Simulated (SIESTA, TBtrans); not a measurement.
# Green-function transport: 5 atomic layers of GaAs(001), As-terminated, between Al(100) leads (relaxed at zero bias, lead layers held), first of a series, part 2 of 3

Aim: the trend of the conductance over a series that starts from 5 atomic layers of GaAs(001), As-terminated, between Al(100) leads (relaxed at zero bias, lead layers held). The current runs along the third cell vector; the first and last atoms are layers of the leads.

SIESTA 5.4.2 and TBtrans 5.4.2; PBE, numerical atomic orbitals (DZP), PseudoDojo norm-conserving files converted to PSML; Green functions with half-infinite leads (the session's first sound run).

So far. Step 2 (Relaxing the channel): The path lists 9 of the run's 10 geometries; the energy of the last one is missing from the table. From the first geometry to the last the energy changes by -0.980 eV. Step 3 (The electrode): SIESTA lists orbital radii in bohr. The longest on the lead's atoms, 7.97 bohr, is 4.22 Å, so two such orbitals overlap up to 8.43 Å; the nearest atoms of layers two apart are 10.30 Å apart.

## 4. The junction at zero bias, 31 atoms, case layers 5

This step: PBE, numerical atomic orbitals (DZP), PseudoDojo norm-conserving files converted to PSML; periodic run of the junction (SIESTA 5.4.2).

System of this step: 5 atomic layers of GaAs(001), As-terminated, between Al(100) leads as built, then relaxed. The cell holds 31 atoms: 26 Al, 3 As and 2 Ga. Its edges and angles: a = 4.040 Å, b = 4.040 Å, c = 32.900 Å, α = 90.0°, β = 90.0°, γ = 90.0°. Regions: left electrode layer, 8 atoms (8 Al); scattering region, 15 atoms (10 Al, 3 As and 2 Ga); right electrode layer, 8 atoms (8 Al). The structure's axis is c.

The junction runs as a periodic cell, and its Hamiltonian is saved for the transmission.

The input, DEV.fdf:

```
SystemLabel DEV
NumberOfAtoms 31
NumberOfSpecies 3
%block ChemicalSpeciesLabel
  1 13 Al
  2 33 As
  3 31 Ga
%endblock ChemicalSpeciesLabel
LatticeConstant 1.0 Ang
%block LatticeVectors
  4.040000 0.000000 0.000000
  0.000000 4.040000 0.000000
  0.000000 0.000000 32.900418
%endblock LatticeVectors
AtomicCoordinatesFormat Ang
%block AtomicCoordinatesAndAtomicSpecies
  0.000000 0.000000 1.010000 1
  2.020000 2.020000 1.010000 1
  2.020000 0.000000 3.030000 1
  0.000000 2.020000 3.030000 1
  0.000000 0.000000 5.050000 1
  2.020000 2.020000 5.050000 1
  2.020000 0.000000 7.070000 1
  0.000000 2.020000 7.070000 1
  0.000000 0.000000 8.924484 1
  2.020000 2.020000 9.006200 1
  2.020000 0.000000 10.779343 1
  -0.000000 2.020000 10.921119 1
  -0.000000 -0.000000 12.558329 2
  2.020000 -0.000000 14.054770 3
  2.020000 2.020000 15.446444 2
  -0.000000 2.020000 16.839057 3
  -0.000000 0.000000 18.336840 2
  2.020000 -0.000000 19.985235 1
  -0.000000 2.020000 20.136689 1
  -0.000000 0.000000 22.013498 1
  2.020000 2.020000 21.923204 1
  2.020000 -0.000000 23.923561 1
  -0.000000 2.020000 23.914229 1
  0.000000 0.000000 25.830418 1
  2.020000 2.020000 25.830418 1
  2.020000 0.000000 27.850418 1
  0.000000 2.020000 27.850418 1
  0.000000 0.000000 29.870418 1
  2.020000 2.020000 29.870418 1
  2.020000 0.000000 31.890418 1
  0.000000 2.020000 31.890418 1
%endblock AtomicCoordinatesAndAtomicSpecies
XC.Functional GGA
XC.Authors PBE
PAO.BasisSize DZP
PAO.EnergyShift 0.01 Ry
PAO.SplitNorm 0.15
Mesh.Cutoff 250 Ry
ElectronicTemperature 300 K
Spin non-polarized
MaxSCFIterations 200
SCF.MustConverge true
SCF.DM.Tolerance 0.0001
SCF.H.Tolerance 0.001 eV
SCF.Mixer.Method Pulay
SCF.Mixer.Weight 0.05
SCF.Mixer.History 10
WriteMullikenPop 1
%block kgrid.MonkhorstPack
  6 0 0 0.0
  0 6 0 0.0
  0 0 2 0.0
%endblock kgrid.MonkhorstPack
%block TS.Elecs
  Left
  Right
%endblock TS.Elecs
%block TS.Elec.Left
  HS ELEC.TSHS
  DM-init bulk
  chemical-potential Left
  semi-inf-direction -A3
  electrode-position 1
  bulk true
  Eta 0.0001 eV
  Out-of-core true
  tbt.Out-of-core false
%endblock TS.Elec.Left
%block TS.Elec.Right
  HS ELEC.TSHS
  DM-init bulk
  chemical-potential Right
  semi-inf-direction +A3
  electrode-position end -1
  bulk true
  Eta 0.0001 eV
  Out-of-core true
  tbt.Out-of-core false
%endblock TS.Elec.Right
%block TS.ChemPots
  Left
  Right
%endblock TS.ChemPots
%block TS.ChemPot.Left
  mu V/2
  contour.eq
    begin
      C-Left
      T-Left
    end
%endblock TS.ChemPot.Left
%block TS.Contour.C-Left
  part circle
  from -60.0 eV + V/2 to -10 kT + V/2
  points 40
  method g-legendre
%endblock TS.Contour.C-Left
%block TS.Contour.T-Left
  part tail
  from prev to inf
  points 10
  method g-fermi
%endblock TS.Contour.T-Left
%block TS.ChemPot.Right
  mu -V/2
  contour.eq
    begin
      C-Right
      T-Right
    end
%endblock TS.ChemPot.Right
%block TS.Contour.C-Right
  part circle
  from -60.0 eV - V/2 to -10 kT - V/2
  points 40
  method g-legendre
%endblock TS.Contour.C-Right
%block TS.Contour.T-Right
  part tail
  from prev to inf
  points 10
  method g-fermi
%endblock TS.Contour.T-Right
TS.Elecs.Neglect.Principal true
TS.Contours.Eq.Pole 2.5 eV
%block TS.Contours.nEq
  neq
%endblock TS.Contours.nEq
%block TS.Contour.nEq.neq
  part line
  from -|V|/2 - 5 kT to |V|/2 + 5 kT
  delta 0.02 eV
  method mid-rule
%endblock TS.Contour.nEq.neq
Diag.ParallelOverK true
SaveElectrostaticPotential true
DM.UseSaveDM true
SolutionMethod diagon
TS.HS.Save true
```

Command:

```console
$ OMP_NUM_THREADS=1 mpirun -n 4 siesta DEV.fdf > s0.scf0.out
```

The log of the run:

```text
[set-up: chosen lines alone; mixer, timer, moment and ruler lines and repeats of a warning are left out throughout]
                           *  WELCOME TO SIESTA  *
reinit: Reading from file DEV.fdf
reinit: System Label: DEV
Semicore shell(s) with 10 electrons included in the valence for As
Semicore shell(s) with 10 electrons included in the valence for Ga
# WARNING: This information might be incomplete!
siesta: System type = bulk
initatomlists: Number of atoms, orbitals, and projectors:     31   428   558
redata: Spin configuration                          = none
redata: Mesh Cutoff                                 =   250.0000 Ry
redata: Max. number of SCF Iter                     =      200
Total number of electrons:   149.000000
siesta: k-grid: Number of k-points = 46
Attempting to read DM from file... Failed...
InitMesh: MESH = 40 x 40 x 320 = 512000
InitMesh: Mesh cutoff (required, used) =   250.000   261.456 Ry
[...]
iscf     Eharris(eV)        E_KS(eV)     FreeEng(eV)     dDmax    Ef(eV) dHmax(eV)
   scf:    1   -14226.123057   -14403.959796   -14403.977643  1.755913 -4.460296 49.247338
   scf:    2   -12689.759025   -13952.324563   -13952.350531  0.612357 -4.238229139.838608
   scf:    3   -14378.057328   -14448.986813   -14449.008874  0.492139 -4.326270 14.286168
   scf:    4   -14444.602564   -14449.648302   -14449.670682  0.035377 -4.314569  9.676232
   scf:    5   -14452.445651   -14452.367570   -14452.389989  0.017061 -4.311531  4.391132
   scf:    6   -14452.566941   -14452.584416   -14452.607309  0.013438 -4.314041  1.631213
   scf:    7   -14451.792293   -14452.451375   -14452.474460  0.046348 -4.335665  4.762211
   scf:    8   -14452.839683   -14452.689288   -14452.712449  0.005152 -4.336180  2.782649
   scf:    9   -14451.613585   -14452.470880   -14452.494520  0.018007 -4.348473  3.494262
   scf:   10   -14452.446934   -14452.759531   -14452.783126  0.043065 -4.367538  1.825157
   scf:   11   -14452.677997   -14452.722883   -14452.746521  0.005171 -4.370037  2.102552
   scf:   12   -14452.827617   -14452.809545   -14452.833477  0.005949 -4.373884  0.327680
   scf:   13   -14452.810246   -14452.810575   -14452.834528  0.000525 -4.373971  0.105834
   scf:   14   -14452.811456   -14452.811203   -14452.835166  0.003705 -4.375233  0.069884
   scf:   15   -14452.811338   -14452.811319   -14452.835277  0.000346 -4.375221  0.025387
   scf:   16   -14452.811345   -14452.811333   -14452.835294  0.000229 -4.375198  0.023147
   scf:   17   -14452.811374   -14452.811358   -14452.835329  0.000664 -4.375028  0.010890
   scf:   18   -14452.811361   -14452.811360   -14452.835332  0.000065 -4.375011  0.005889
   scf:   19   -14452.811364   -14452.811362   -14452.835342  0.000295 -4.374934  0.002239
   scf:   20   -14452.811360   -14452.811361   -14452.835343  0.000068 -4.374912  0.001901
   scf:   21   -14452.811361   -14452.811361   -14452.835343  0.000032 -4.374886  0.001567
   scf:   22   -14452.811360   -14452.811361   -14452.835344  0.000081 -4.374822  0.001199
   scf:   23   -14452.811360   -14452.811360   -14452.835344  0.000039 -4.374790  0.000748
SCF Convergence by DM+H criterion
max |DM_out - DM_in|         :     0.0000385499
max |H_out - H_in|      (eV) :     0.0007484603
SCF cycle converged after 23 iterations
[...]
siesta: E_KS(eV) =           -14452.8114
[...]
Max    0.505013    constrained
[...]
siesta: Final energy (eV):
siesta:  Band Struct. =   -2519.486456
siesta:       Kinetic =   10255.747372
siesta:       Hartree =   27033.875371
siesta:         Edftu =       0.000000
siesta:       Eso     =       0.000000
siesta:    Ext. field =       0.000000
siesta:         Exch. =   -3580.344126
siesta:         Corr. =    -271.917669
siesta:     Bulk bias =       0.000000
siesta:   Exch.-corr. =   -3852.261796
siesta:  Ion-electron =  -64022.963566
siesta:       Ion-ion =   16132.791259
siesta:       Ekinion =       0.000000
siesta: D3 dispersion =       0.000000
siesta:         Total =  -14452.811360
siesta:         Fermi =      -4.374790
siesta: Atomic forces (eV/Ang):
siesta:      1   -0.000000    0.000000    0.026232
siesta:      2   -0.000000    0.000000    0.055960
siesta:      3    0.000000   -0.000000    0.007760
siesta:      4   -0.000000   -0.000000   -0.058526
siesta:      5   -0.000000    0.000000   -0.129200
siesta:      6   -0.000000    0.000000    0.011060
siesta:      7    0.000000   -0.000000   -0.434024
siesta:      8    0.000000    0.000000   -0.505013
siesta:      9   -0.000000   -0.000000   -0.015237
siesta:     10   -0.000000    0.000000    0.157389
siesta:     11    0.000000   -0.000000   -0.265270
siesta:     12    0.000000    0.000000   -0.117306
siesta:     13   -0.000000    0.000000    0.428239
siesta:     14   -0.000000   -0.000000    0.180942
siesta:     15   -0.000000   -0.000000    0.002437
siesta:     16    0.000000   -0.000000   -0.147566
siesta:     17   -0.000000   -0.000000   -0.301898
siesta:     18   -0.000000   -0.000000    0.172892
siesta:     19   -0.000000   -0.000000    0.314512
siesta:     20    0.000000    0.000000    0.062450
siesta:     21   -0.000000   -0.000000   -0.078890
siesta:     22   -0.000000    0.000000   -0.093719
siesta:     23   -0.000000    0.000000   -0.089064
siesta:     24   -0.000000    0.000000    0.445573
siesta:     25    0.000000   -0.000000    0.315885
siesta:     26   -0.000000    0.000000    0.084161
siesta:     27    0.000000    0.000000    0.019731
siesta:     28    0.000000    0.000000   -0.001465
siesta:     29   -0.000000   -0.000000   -0.030822
siesta:     30    0.000000   -0.000000    0.002287
siesta:     31   -0.000000   -0.000000   -0.014876
siesta: ----------------------------------------
siesta:    Tot   -0.000000   -0.000000    0.004635
[...]
WARNING: BASIS_ENTHALPY and BASIS_HARRIS_ENTHALPY files are deprecated. They will be removed in future releases.
[...]
Mulliken Atomic Populations:
Atom #   charge [q] valence [e]  Species
     1    -0.002481    3.002481  Al
     2    -0.004254    3.004254  Al
     3    -0.004159    3.004159  Al
     4    -0.003834    3.003834  Al
     5    -0.005473    3.005473  Al
     6    -0.015412    3.015412  Al
     7     0.041514    2.958486  Al
     8     0.022307    2.977693  Al
     9     0.056293    2.943707  Al
    10     0.095346    2.904654  Al
    11    -0.065622    3.065622  Al
    12    -0.225265    3.225265  Al
    13     0.427851   14.572149  As
    14    -0.615415   13.615415  Ga
    15     0.593648   14.406352  As
    16    -0.616583   13.616583  Ga
    17     0.431944   14.568056  As
    18    -0.225726    3.225726  Al
    19    -0.070316    3.070316  Al
    20     0.029125    2.970875  Al
    21     0.089362    2.910638  Al
    22     0.025463    2.974537  Al
    23     0.051041    2.948959  Al
    24     0.020722    2.979278  Al
    25     0.010022    2.989978  Al
    26    -0.012310    3.012310  Al
    27    -0.014868    3.014868  Al
    28    -0.003553    3.003553  Al
    29    -0.005257    3.005257  Al
    30    -0.002061    3.002061  Al
    31    -0.002047    3.002047  Al
--------------------
 Total    -0.000000
[...]
Job completed
Job completed
```

It took 3 min on 4 MPI ranks of Arm Neoverse V1, shared host; peak memory 1.7 GiB.

Numbers from this step:

```
free energy  : -14452.8353 eV
Fermi energy : -4.375 eV
orbitals     : 428
lead step    : -0.05118 eV
```

This run is periodic; the leads' self-energies come in only at the next step. Counted from each run's Fermi level, the end layer's on-site energies lie 0.051 eV from those of the bulk electrode, a step that scatters a little. The largest force on an atom between the electrode layers is 0.43 eV/Å.

## 5. T(E) at 0 V, 31 atoms, case layers 5

This step: PBE, numerical atomic orbitals (DZP), PseudoDojo norm-conserving files converted to PSML; Hamiltonian of the periodic cell between leads' self-energies (TBtrans 5.4.2).

T(E) comes from the Green function of the saved Hamiltonian with both leads attached, energy by energy.

The input, TBT.fdf:

```
TS.Voltage 0 eV
TBT.HS DEV.TSHS
%block TBT.k
  12 0 0 0.0
  0 12 0 0.0
  0 0 1 0.0
%endblock TBT.k
%block TBT.Contour.line
  from -1.02 eV to 1.02 eV
  delta 0.04 eV
  method mid-rule
%endblock TBT.Contour.line
TBT.T.Bulk true
TBT.DOS.Gf true
TBT.T.Eig 0
TBT.Elecs.Eta 0.0001 eV
%include DEV.fdf
```

Command:

```console
$ OMP_NUM_THREADS=1 mpirun -n 4 tbtrans TBT.fdf > s0.tbt0.out
```

The log of the run:

```text
[set-up: chosen lines alone; mixer, timer, moment and ruler lines and repeats of a warning are left out throughout]
                           *  WELCOME TO TBtrans  *
reinit: Reading from file TBT.fdf
reinit: System Label: DEV
tbt: Number of transport k-points = 74
tbt: Electronic temperature (reference)             =  300.0000 K
tbt: No applied bias
tbt:           >> Electrodes <<
tbt: >> Left
tbt:   Chemical shift                               =    0.000000 eV
tbt:   Electronic temperature                       =  300.000000 K
tbt:   Electrode self-energy imaginary Eta          =  0.1000E-03 eV
tbt: >> Right
tbt:   Chemical shift                               =    0.000000 eV
tbt:   Electronic temperature                       =  300.000000 K
tbt:   Electrode self-energy imaginary Eta          =  0.1000E-03 eV
ts:              >> TBtrans contour <<
 Left principal cell is perfect!
 Right principal cell is perfect!
Region (15): [A]-device
  [ 9 -- 23 ]
  [ 1 -- 8 ]
  [ 9 -- 14 ]
  [ 24 -- 31 ]
  [ 17 -- 23 ]
Region (3): [TRI] device region
tbt: [memory] sum of electrode and sparse: 23.080 MB
tbt: Estimated file size of DEV.TBT.nc: 6.213 MB
[...]
Currents (ensure entire Fermi function window):
Left -> Right, V [V] / I [A]:  0.00000     V /  0.00000     A
Left -> Right, V [V] / P [W]:  0.00000     V /  0.00000     W
```

Run time: 2.3 min. Hardware: 4 MPI ranks; peak memory 0.26 GiB.

Numbers from this step:

```
transmission at the Fermi level : 0.4653
open channels of the lead       : 3.173
conductance                     : 0.4791 G₀
conductance per area            : 2.27e14 S/m²
```

One spin. The transmission by energy, zero at the Fermi level:

| energy (eV) | transmission |
| --- | --- |
| -1.000 | 0.360 |
| -0.960 | 0.381 |
| -0.920 | 0.370 |
| -0.880 | 0.362 |
| -0.800 | 0.318 |
| -0.720 | 0.311 |
| -0.640 | 0.315 |
| -0.600 | 0.350 |
| -0.520 | 0.360 |
| -0.440 | 0.373 |
| -0.360 | 0.404 |
| -0.320 | 0.429 |
| -0.240 | 0.474 |
| -0.160 | 0.473 |
| -0.120 | 0.466 |
| -0.040 | 0.475 |
| 0.000 | 0.465 |
| 0.040 | 0.482 |
| 0.120 | 0.528 |
| 0.160 | 0.515 |
| 0.240 | 0.500 |
| 0.320 | 0.578 |
| 0.360 | 0.565 |
| 0.440 | 0.540 |
| 0.520 | 0.597 |
| 0.600 | 0.621 |
| 0.640 | 0.635 |
| 0.720 | 0.685 |
| 0.800 | 0.707 |
| 0.880 | 0.694 |
| 0.920 | 0.697 |
| 0.960 | 0.710 |
| 1.000 | 0.686 |

At the mean Fermi level; k in fractions of b1, b2. Transmission by k, the first 40 of 74 rows:

| k1 | k2 | weight | t |
| --- | --- | --- | --- |
| -0.4167 | 0 | 0.01389 | 0.346 |
| -0.3333 | 0 | 0.01389 | 0.6419 |
| -0.25 | 0 | 0.01389 | 0.7449 |
| -0.1667 | 0 | 0.01389 | 0.9493 |
| -0.08333 | 0 | 0.01389 | 1.015 |
| 0 | 0 | 0.006944 | 0.7126 |
| 0.5 | 0 | 0.006944 | 3.55e-4 |
| -0.4167 | 0.08333 | 0.01389 | 0.07611 |
| -0.3333 | 0.08333 | 0.01389 | 0.4103 |
| -0.25 | 0.08333 | 0.01389 | 0.1343 |
| -0.1667 | 0.08333 | 0.01389 | 0.364 |
| -0.08333 | 0.08333 | 0.01389 | 0.796 |
| 0 | 0.08333 | 0.01389 | 0.9576 |
| 0.08333 | 0.08333 | 0.01389 | 0.796 |
| 0.1667 | 0.08333 | 0.01389 | 0.364 |
| 0.25 | 0.08333 | 0.01389 | 0.1343 |
| 0.3333 | 0.08333 | 0.01389 | 0.4103 |
| 0.4167 | 0.08333 | 0.01389 | 0.07611 |
| 0.5 | 0.08333 | 0.01389 | 0.007908 |
| -0.4167 | 0.1667 | 0.01389 | 0.4123 |
| -0.3333 | 0.1667 | 0.01389 | 0.6476 |
| -0.25 | 0.1667 | 0.01389 | 0.4923 |
| -0.1667 | 0.1667 | 0.01389 | 0.3977 |
| -0.08333 | 0.1667 | 0.01389 | 0.4914 |
| 0 | 0.1667 | 0.01389 | 0.8983 |
| 0.08333 | 0.1667 | 0.01389 | 0.4914 |
| 0.1667 | 0.1667 | 0.01389 | 0.3977 |
| 0.25 | 0.1667 | 0.01389 | 0.4923 |
| 0.3333 | 0.1667 | 0.01389 | 0.6476 |
| 0.4167 | 0.1667 | 0.01389 | 0.4123 |
| 0.5 | 0.1667 | 0.01389 | 0.08159 |
| -0.4167 | 0.25 | 0.01389 | 0.4186 |
| -0.3333 | 0.25 | 0.01389 | 0.7597 |
| -0.25 | 0.25 | 0.01389 | 0.6017 |
| -0.1667 | 0.25 | 0.01389 | 0.4897 |
| -0.08333 | 0.25 | 0.01389 | 0.1179 |
| 0 | 0.25 | 0.01389 | 0.7675 |
| 0.08333 | 0.25 | 0.01389 | 0.1179 |
| 0.1667 | 0.25 | 0.01389 | 0.4897 |
| 0.25 | 0.25 | 0.01389 | 0.6017 |

Mulliken DOS an atom, one spin over height of the atomic layer and energy from the Fermi level.

Values in states/eV, 22 rows by 10 columns, each cell a mean:
```
0.211 0.253 0.165 0.173 0.137 0.173 0.164 0.236 0.232 0.201
0.229 0.275 0.175 0.178 0.142 0.174 0.169 0.250 0.261 0.234
0.202 0.265 0.173 0.177 0.137 0.174 0.170 0.258 0.254 0.217
0.170 0.230 0.152 0.148 0.107 0.147 0.151 0.227 0.223 0.189
0.151 0.216 0.146 0.139 0.102 0.137 0.143 0.209 0.186 0.149
0.155 0.224 0.150 0.143 0.108 0.139 0.143 0.214 0.194 0.160
0.147 0.215 0.148 0.148 0.120 0.161 0.159 0.213 0.185 0.146
0.160 0.217 0.161 0.158 0.130 0.192 0.198 0.230 0.198 0.158
0.153 0.210 0.149 0.155 0.124 0.154 0.147 0.202 0.189 0.158
0.157 0.210 0.152 0.152 0.118 0.149 0.148 0.200 0.184 0.156
0.162 0.201 0.136 0.128 0.101 0.134 0.143 0.201 0.198 0.171
0.159 0.193 0.124 0.117 0.091 0.118 0.128 0.191 0.192 0.171
0.165 0.189 0.113 0.112 0.101 0.115 0.115 0.187 0.195 0.174
0.159 0.184 0.110 0.099 0.079 0.099 0.111 0.185 0.196 0.170
0.146 0.175 0.111 0.097 0.079 0.103 0.118 0.182 0.184 0.152
0.150 0.185 0.125 0.111 0.081 0.104 0.118 0.171 0.175 0.145
0.159 0.182 0.120 0.107 0.081 0.106 0.121 0.181 0.192 0.162
0.160 0.179 0.120 0.101 0.080 0.101 0.121 0.172 0.186 0.156
0.190 0.190 0.117 0.089 0.074 0.086 0.117 0.184 0.221 0.191
0.165 0.184 0.124 0.091 0.078 0.093 0.130 0.190 0.201 0.157
0.157 0.172 0.124 0.090 0.080 0.088 0.124 0.164 0.175 0.138
0.163 0.167 0.123 0.089 0.083 0.092 0.127 0.170 0.210 0.186
```
Columns: height of the atomic layer (Å) from 8.97 to 23.9 (not evenly spaced); rows upwards: energy from the Fermi level (eV) from -1 to 1.

One spin. The open channels of the lead by energy, zero at the Fermi level:

| energy (eV) | open channels of the lead |
| --- | --- |
| -1.000 | 3.09 |
| -0.960 | 3.14 |
| -0.880 | 3.14 |
| -0.840 | 3.09 |
| -0.800 | 3.09 |
| -0.720 | 3.03 |
| -0.680 | 3.03 |
| -0.640 | 3.03 |
| -0.560 | 3.01 |
| -0.520 | 3.01 |
| -0.440 | 3.01 |
| -0.400 | 3.06 |
| -0.360 | 3.12 |
| -0.280 | 3.14 |
| -0.240 | 3.20 |
| -0.200 | 3.26 |
| -0.120 | 3.26 |
| -0.080 | 3.31 |
| -0.040 | 3.31 |
| 0.000 | 3.17 |
| 0.040 | 3.23 |
| 0.080 | 3.23 |
| 0.120 | 3.17 |
| 0.200 | 3.13 |
| 0.240 | 3.13 |
| 0.280 | 3.19 |
| 0.360 | 3.35 |
| 0.400 | 3.35 |
| 0.440 | 3.30 |
| 0.520 | 3.55 |
| 0.560 | 3.55 |
| 0.640 | 3.60 |
| 0.680 | 3.60 |
| 0.720 | 3.66 |
| 0.800 | 3.60 |
| 0.840 | 3.49 |
| 0.880 | 3.55 |
| 0.960 | 3.60 |
| 1.000 | 3.66 |

One spin; device region. Density of states, device against energy, zero at the Fermi level; read off at these points:

energy (eV), density of states, device (states/eV) and a bar from the least value:
```
   -1.000       2.51 ########
   -0.920       2.12 
   -0.880       2.12 
   -0.800       2.18 #
   -0.720       2.41 ######
   -0.680       2.52 #########
   -0.640       2.20 ##
   -0.600       2.22 ##
   -0.520       2.34 #####
   -0.440       2.12 
   -0.360       2.20 ##
   -0.320       2.17 #
   -0.240       2.30 ####
   -0.160       2.32 ####
   -0.120       2.44 #######
   -0.040       2.29 ####
    0.000       2.70 ############
    0.040       2.38 ######
    0.120       2.56 #########
    0.160       2.51 ########
    0.240       2.58 ##########
    0.320       2.71 ############
    0.360       2.99 ##################
    0.440       2.65 ###########
    0.480       2.76 #############
    0.520       2.47 #######
    0.600       2.49 ########
    0.640       2.52 #########
    0.720       2.80 ##############
    0.800       3.44 ############################
    0.840       3.54 ##############################
    0.880       3.35 ##########################
    0.920       3.12 #####################
    1.000       3.17 ######################
```

The conductance is 0.479 G0. By hand: With G0 = 2e²/h = 77.48 µS, G = 0.479 × 77.48 µS = 37.1 µS, a resistance of 26.9 kΩ a cell. Per area that is a resistance of 0.00440 Ω µm², or 3.75 fΩ m² once the contact resistance of the lead's 3.234 channels (thermal mean) is taken off.

(Continued in part 3 of 3.)

[Logs are printed without paths, hosts, clocks, repeated set-up lines and the standing remarks that a program may print on its own settings, such as how far it seeks lower states.]

[Hosts, paths, dates, database ids (printed as entryN), source tags and the programs' standing remarks are cut or masked in the printed files.]

[The hand estimate by Mott's formula is printed only where it lies within 25 % of the full integral.]
